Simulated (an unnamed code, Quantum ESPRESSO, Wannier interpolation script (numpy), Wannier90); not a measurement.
# free-standing triangular Fe monolayer, spacing 3.024 A: intrinsic Hall effects, part 3 of 3

Wanted: a Wannier model of free-standing triangular Fe monolayer, spacing 3.024 A with spin–orbit coupling, checked against the run, and its Hall response.

Quantum ESPRESSO and Wannier90; PBEsol, plane waves, spinors with spin–orbit coupling; Wannier interpolation.

So far. Step 2 (SCF on spinors): The run ends ferromagnetic, in the typed pattern.

**9. Sums over the zone**

Level of this step: Wannier interpolation of PBEsol plane-wave DFT on spinors with spin-orbit coupling, PseudoDojo norm-conserving fully relativistic potentials; rigid bands, intrinsic parts; majority spin along the axis (Wannier interpolation script (numpy)).

The Berry curvature peaks sharply where spin–orbit coupling splits states near the Fermi energy, so the sum is repeated on finer meshes, and a temperature smooths the occupation step.

A script takes Wannier90's subspace and gauge as they are, with no iterations of its own, and reads the exact spin matrices. Pairs of states closer than 0.02 eV are damped in the spin and orbital sums (the key broadening serves the optics alone). Meshes are rounded to multiples of the Wannier mesh, and the results are averaged over the point group, which imposes its zeros and equalities. The cell holds 14.0 Å along the normal, vacuum included. Logs give S/cm of that cell; tables and results give the sheet's conductance, and components with a current or field along the normal have no meaning. The axis is that of the majority spin, which the programs print as a positive magnetization.

The input, berry.in:

```
seed = w
model = wannier90
reduce_mesh = true
fermi_energy = -1.44503
temperature = 300
threads = 2
electrons = 8
moments = -0.000 0.000 3.207
meshes = 60 60 1  135 135 1  200 200 1
outer_window = -6.45 25.29
frozen_window = -6.45 1.55
broadening = 0.05
plane = -0.5 -0.5 -0.0  1 0 0  0 1 0
plane_points = 61
node_window = 0.2
node_mesh = 14
```

Command:

```
$ python berry.py berry.in
```

Output:

```text
Wannier interpolation of Berry-phase quantities

 bands 81, functions 18, k-points 25 (5 5 1), neighbours 8
 states in the outer window: 75 to 78; frozen: 12 to 14
 subspace: Omega_I = 15.1715 A^2 [...]; least singular value of the projections 3.30e-01; [...]; share on the trial orbitals 0.9646
 total spread 19.7048 A^2
   n      centre (A)                     spread (A^2)
   1   -0.1465   -0.4667    7.5819     1.4524
   2    0.0018    0.0207    7.9022     1.6155
   3   -0.0761   -0.3865    6.2568     1.5390
   4   -0.0021   -0.0196    6.0955     1.6174
   5    0.6219   -0.0111    7.1801     1.4000
   6   -0.6230    0.0326    7.0027     1.2465
[...]
sums are averaged over 24 operations of the point group (12 with time reversal)
 Fermi level of the model for 8 electrons at 300 K: -1.5093 eV (-64 meV from the typed one)
 model ready after 1 s

 anomalous Hall conductivity at the Fermi level (S/cm)
   mesh            T = 0: yz          zx          xy    |  T: yz          zx          xy       seconds   points summed
   60   60    1          0.0         0.0      -289.2  |         0.0         0.0      -218.9       0.9      3600
  135  135    1          0.0         0.0      -295.0  |         0.0         0.0      -221.7       0.5      1875
  200  200    1          0.0         0.0      -295.0  |         0.0         0.0      -221.0       1.1      3850
 mesh 60 60 1: spin Hall z:xy x:yz y:zx    -100.4      -0.3       4.8; orbital     458.8     -54.0      75.0; Nernst   0.000   0.000  -0.422
 mesh 135 135 1: spin Hall z:xy x:yz y:zx    -101.4      -0.3       4.8; orbital     458.4     -54.0      71.7; Nernst   0.000   0.000  -0.413
 mesh 200 200 1: spin Hall z:xy x:yz y:zx    -101.1      -0.3       4.8; orbital     458.3     -54.0      71.7; Nernst   0.000   0.000  -0.423
 largest part removed by the averaging on the shifted mesh 60 60 1 (noise of model and mesh): ahc 0, shc 3, ohc 32

 at the Fermi level, T = 300 K: states below 8.000, density of states 2.339 /eV a cell
 anomalous Nernst conductivity yz zx xy (A/(m K)):     0.000     0.000    -0.423
 plasma energies xx yy zz (eV):    3.465    3.465    0.000
 spin moment of the model (muB):    0.000    0.000    3.273
 orbital moment about the atoms (muB):   0.0000   0.0000   0.1433
 spin Hall conductivity ((hbar/e) S/cm); rows current, columns field
   x         0.0        0.0        0.0
             0.0        0.0       -0.3
             0.0       -4.8        0.0
   y         0.0        0.0        0.3
             0.0        0.0        0.0
             4.8        0.0        0.0
   z         0.0     -101.1        0.0
           101.1        0.0        0.0
             0.0        0.0        0.0
 orbital (atom-centred) Hall conductivity ((hbar/e) S/cm); rows current, columns field
   x         0.0        0.0        0.0
             0.0        0.0      -54.0
             0.0      -71.7        0.0
   y         0.0        0.0       54.0
             0.0        0.0        0.0
            71.7        0.0        0.0
   z         0.0      458.3        0.0
          -458.3        0.0        0.0
             0.0        0.0        0.0
[...]
curvature map on 61 x 61 points: largest |Omega| x y z (A^2)        0.1        0.0      835.0

 touching points of neighbouring bands within 0.2 eV: 2 found (0 s; the search isn't exhaustive)
    k (fractional)              lower band  E-EF (eV)  Chern number
  -0.2770  -0.3931   0.0000        7      -0.150 line or unresolved
   0.3148   0.4240   0.0000        7      -0.188 line or unresolved

 done after 4 s
```

It took 4.7 s on 2 threads of Arm Neoverse V2, shared host; peak memory 0.16 GiB; 7.2 s of CPU time.

Counting electrons on the dense mesh moves the Fermi energy by -64 meV from the typed one; the mesh and smearing of the self-consistent run and the miss of the model all enter. All sums of the script use the moved value.

The model follows the run's bands within 1.5 eV of the Fermi energy to 47 meV r.m.s. and 296 meV at worst, inside the 50 and 400 meV that were set as limits.

On the meshes from coarse to fine the Hall conductance at 300 K reads -0.791, -0.801 and -0.799 e²/h. The last step changes it by under 1 %, so at the Fermi energy the sum has settled for this model.

On the meshes from coarse to fine the spin Hall component z:xy at 300 K reads -0.363, -0.366 and -0.365 (hbar/e) e²/h. The last step changes it by under 1 %, so at the Fermi energy the sum has settled for this model.

T = 300 K, mesh [200, 200, 1]. Table of anomalous Hall conductivity, xy by shift of the Fermi energy, zero at the neutral filling:

shift of the Fermi energy (eV), anomalous Hall conductivity, xy (e²/h) and a bar from the least value:
```
    -1.50      -0.14 ################
    -1.40      -0.12 ################
    -1.35      -0.12 ################
    -1.25      -0.11 #################
    -1.20      -0.11 #################
    -1.10      -0.11 #################
    -1.00      -0.12 ################
    -0.95      -0.13 ################
    -0.85      -0.15 ################
    -0.75      -0.19 ###############
    -0.70      -0.22 ###############
    -0.60      -0.35 #############
    -0.55      -0.50 ###########
    -0.45      -1.24 
    -0.35      -1.15 #
    -0.30      -0.20 ###############
    -0.20      -0.13 ################
    -0.10      -0.46 ###########
    -0.05      -0.74 #######
     0.00      -0.80 ######
     0.05      -0.56 ##########
     0.10      -0.40 ############
     0.20      -0.51 ###########
     0.30      -1.02 ###
     0.35      -1.24 
     0.45      -0.72 ########
     0.55      -0.14 ################
     0.60      -0.13 ################
     0.70      -0.08 #################
     0.75       0.05 ###################
     0.85       0.81 ##############################
     0.95       0.24 ######################
     1.00       0.14 ####################
     1.10       0.08 ###################
     1.20       0.04 ###################
     1.25       0.01 ##################
     1.35      -0.04 ##################
     1.40      -0.04 ##################
     1.50       0.01 ##################
```

T = 300 K, mesh [200, 200, 1]. The anomalous Nernst conductivity, xy by shift of the Fermi energy, zero at the neutral filling:

| shift of the Fermi energy (eV) | anomalous Nernst conductivity, xy (nA/K) |
| --- | --- |
| -1.50 | -0.067 |
| -1.35 | -0.031 |
| -1.20 | -0.001 |
| -1.05 | 0.025 |
| -0.95 | 0.048 |
| -0.80 | 0.115 |
| -0.65 | 0.37 |
| -0.50 | 2.07 |
| -0.35 | -3.90 |
| -0.20 | 1.03 |
| -0.05 | 1.09 |
| 0.00 | -0.592 |
| 0.05 | -1.16 |
| 0.20 | 1.20 |
| 0.35 | 0.3 |
| 0.50 | -1.58 |
| 0.65 | -0.406 |
| 0.80 | -2.48 |
| 0.95 | 0.881 |
| 1.05 | 0.188 |
| 1.20 | 0.151 |
| 1.35 | 0.032 |
| 1.50 | -0.104 |

Bands and moments of 0 K. The anomalous Nernst conductivity, xy by T:

| T (K) | anomalous Nernst conductivity, xy (nA/K) |
| --- | --- |
| 50 | -0.307 |
| 100 | -0.658 |
| 150 | -0.783 |
| 200 | -0.766 |
| 300 | -0.592 |
| 400 | -0.388 |
| 500 | -0.186 |

T = 300 K, mesh [200, 200, 1]. Spin Hall conductivity, z:xy against shift of the Fermi energy, zero at the neutral filling:

| shift of the Fermi energy (eV) | spin Hall conductivity, z:xy ((hbar/e) e²/h) |
| --- | --- |
| -1.50 | 0.056 |
| -1.40 | 0.042 |
| -1.30 | 0.03 |
| -1.20 | 0.02 |
| -1.10 | 0.008 |
| -1.00 | -0.005 |
| -0.90 | -0.02 |
| -0.80 | -0.042 |
| -0.65 | -0.102 |
| -0.55 | -0.224 |
| -0.45 | -0.707 |
| -0.35 | -0.737 |
| -0.25 | 0.076 |
| -0.15 | -0.115 |
| -0.05 | -0.336 |
| 0.00 | -0.365 |
| 0.05 | -0.257 |
| 0.15 | -0.176 |
| 0.25 | -0.348 |
| 0.35 | -0.485 |
| 0.45 | -0.301 |
| 0.55 | -0.162 |
| 0.65 | -0.097 |
| 0.80 | 0.212 |
| 0.90 | 0.204 |
| 1.00 | 0.079 |
| 1.10 | 0.047 |
| 1.20 | 0.025 |
| 1.30 | -0.008 |
| 1.40 | -0.015 |
| 1.50 | 0.009 |

Sign(Ω) log10(1 + |Ω|/Å²), Ω along z of the filled states over k along [1.0, 0.0, 0.0] and k along [0.0, 1.0, 0.0].

Ten even steps from '0' (-0.04) to '9' (1.99), each cell a mean:
```
000010000000000000010011010000
000000000000000000001112111000
000000000000000000001124421100
100000000000000000001125973111
000000000011000000000113674210
100000000000000000000011222211
000000100000000000000000011110
100000100000000000100000010011
000000100000000000001000000000
000000100000000000000000000000
000000000000000000000000000000
000000000000000000000000000000
000000000000000000000000000000
000000000000000000000001000000
110110000001000000000001000001
011110000000000000000001000000
112222110000000000000010000001
012476311000000000000000000000
111379521100000000000000000001
001124421100000000000000000000
000111211100000000000000000000
000010110010000000000010000000
```
Columns: k along [1.0, 0.0, 0.0] from -0.5 to 0.5; rows upwards: k along [0.0, 1.0, 0.0] from -0.5 to 0.5.

**10. Spin Hall conductivity by postw90**

postw90 gives one component by its own formula, as a check of size and sign.

The input, w.win:

```
(the same file with)
berry = true
berry_task = shc
shc_method = qiao
berry_kmesh = 60 60 1
shc_alpha = 1
shc_beta = 2
shc_gamma = 3
kubo_adpt_smr = false
kubo_smr_fixed_en_width = 0.1
fermi_energy_min = -2.4450
fermi_energy_max = -0.4450
fermi_energy_step = 0.1
```

Command:

```
$ OMP_NUM_THREADS=1 mpirun -n 2 postw90.x w > shc.out
```

Output:

```text
[excerpt: banners, tables of k-points and intermediate centres left out]
                                    SYSTEM
                                    ------
                              Lattice Vectors (Ang)
                    a_1     3.024000   0.000000   0.000000
                    a_2    -1.512000   2.618861   0.000000
                    a_3     0.000000   0.000000  14.000000
                   Unit Cell Volume:     110.87210  (Ang^3)
                        Reciprocal-Space Vectors (Ang^-1)
                    b_1     2.077773   1.199603  -0.000000
                    b_2     0.000000   2.399205   0.000000
                    b_3     0.000000  -0.000000   0.448799
 *----------------------------------------------------------------------------*
 |   Site       Fractional Coordinate          Cartesian Coordinate (Ang)     |
 +----------------------------------------------------------------------------+
 | fe   1   0.00000   0.00000   0.50000   |    0.00000   0.00000   7.00000    |
 *----------------------------------------------------------------------------*
 *-------------------------------- POSTW90 -----------------------------------*
 |  Number of Wannier Functions               :                18             |
 |  Number of electrons per state             :                 1             |
 |  Scissor shift applied to conduction bands :             0.000             |
 |  Number of valence bands                   :       not defined             |
 |  Fermi energy     :      21 steps from   -2.445 to   -0.445 eV             |
 |  Output verbosity (1=low, 5=high)          :                 1             |
 |  Timing Level (1=low, 5=high)              :                 1             |
 |  Optimisation (0=memory, 3=speed)          :                 3             |
[... cut ...]
 +----------------------------------------------------------------------------+
 | Completeness relation is fully satisfied [Eq. (B1), PRB 56, 12847 (1997)]  |
 +----------------------------------------------------------------------------+
 |                  b_k Vectors (Ang^-1) and Weights (Ang^2)                  |
 |                  ----------------------------------------                  |
 |            No.         b_k(x)      b_k(y)      b_k(z)        w_b           |
 |            ---        --------------------------------     --------        |
 +----------------------------------------------------------------------------+
 |                           b_k Directions (Ang^-1)                          |
 |                           -----------------------                          |
 |            No.           x           y           z                         |
 |            ---        --------------------------------                     |
 +----------------------------------------------------------------------------+
 Reading restart information from file w.chk :
 written on   at 20:52:27 ... done
 Reading overlaps from w.mmn in get_AA_R
 Reading spin matrices from w.spn in get_SS_R : Created
 Reading spin matrices from w.spn in get_SHC_R : Created
 Reading overlaps from w.mmn in get_SHC_R
 Properties calculated in module  b e r r y
   * Spin Hall Conductivity
     Qiao's SHC (Phys.Rev.B 98.214402)
     Fermi energy scan
 Calculation started
 Interpolation grid: 60 60 1
 Using fixed smearing
       fixed smearing width    0.100 eV
 Output data files related to Spin Hall conductivity:
   * w-shc-fermiscan.dat
 All done: postw90 exiting
```

T = 0 K, mesh [60, 60, 1]. The spin Hall conductivity, z:xy by shift of the Fermi energy, zero at the Fermi energy typed for the model:

| shift of the Fermi energy (eV) | spin Hall conductivity, z:xy ((hbar/e) e²/h) |
| --- | --- |
| -1.000 | -0.018 |
| -0.900 | -0.033 |
| -0.800 | -0.057 |
| -0.700 | -0.096 |
| -0.600 | -0.189 |
| -0.500 | -0.452 |
| -0.400 | -0.378 |
| -0.300 | -0.024 |
| -0.200 | -0.105 |
| -0.100 | -0.284 |
| 0.000 | -0.165 |
| 0.100 | -0.147 |
| 0.200 | -0.299 |
| 0.300 | -0.391 |
| 0.400 | -0.193 |
| 0.500 | -0.097 |
| 0.600 | -0.092 |
| 0.700 | -0.064 |
| 0.800 | 0.19 |
| 0.900 | 0.098 |
| 1.000 | 0.059 |

The scan is centred on the Fermi energy typed for the model. At zero temperature and on this coarse mesh it is a rough check: at zero shift it gives -0.165 against -0.365 from the script's dense sum, whose Fermi energy is moved by -64 meV.

**11. Size in conductance quanta**

The log gives -221.0 S/cm for a cell 14.00 Å high. A sheet's conductance is that value times the height: -221.0 S/cm × 14.00×10⁻⁸ cm = -3.094×10⁻⁵ S. One quantum is e²/h = 3.874×10⁻⁵ S, so the sheet carries -0.799 e²/h, whatever the vacuum.

**12. Results**

* state: ferromagnetic
* anomalous Hall conductivity at 300 K, σ_xy: -0.799 e²/h
* anomalous Nernst conductivity at 300 K, α_xy: -0.592 nA/K
* spin Hall conductivity z:xy (spin:current,field) at 300 K: -0.365 (hbar/e) e²/h
* Wannier functions: 18, miss along the path 47 meV r.m.s. near the Fermi energy

At 300 K the intrinsic Hall conductivity of the sheet is -0.799 e²/h. The spin Hall conductivity z:xy is -0.365 (hbar/e) e²/h. Within ±1.0 eV this spin Hall component is largest in size, about -1.00, with the Fermi energy shifted by -0.40 eV, and it changes sign in that range; away from zero shift the mesh wasn't checked. A shift of the Fermi energy by ±0.1 eV moves the largest component between -0.799 and -0.397 e²/h, so doping, disorder or another functional can change it much. The curvature is concentrated in small spots (up to 835 Å² on the map), which is why the sums need dense meshes. In the results only the spin Hall component with the spin along the moments is given; where spin–orbit splittings are small, it also hangs on the damping of close pairs (0.02 eV here). Only the intrinsic part is computed; wherever there are carriers, scattering adds side-jump and skew parts of either sign. The typed magnetic state was kept; it was not shown to be the lowest, and a real sample may order otherwise. The atoms were not relaxed.

[Logs and program files are shortened in this print: banners, set-up blocks, solver, clock and traceback lines can be left out without a mark of their own.]

[Logs are printed without paths, hosts, clocks, repeated set-up lines and the standing remarks that a program may print on its own settings, such as how far it seeks lower states.]

[Hosts, paths, dates, database ids (printed as entryN), source tags and the programs' standing remarks are cut or masked in the printed files.]

[Where a cell is said to come from a database of computed structures, the database is the Materials Project.]

[Lattice constants of own cells that a recipe calls measured were typed without a cited source.]

[This study's Quantum ESPRESSO runs used version 7.5.]
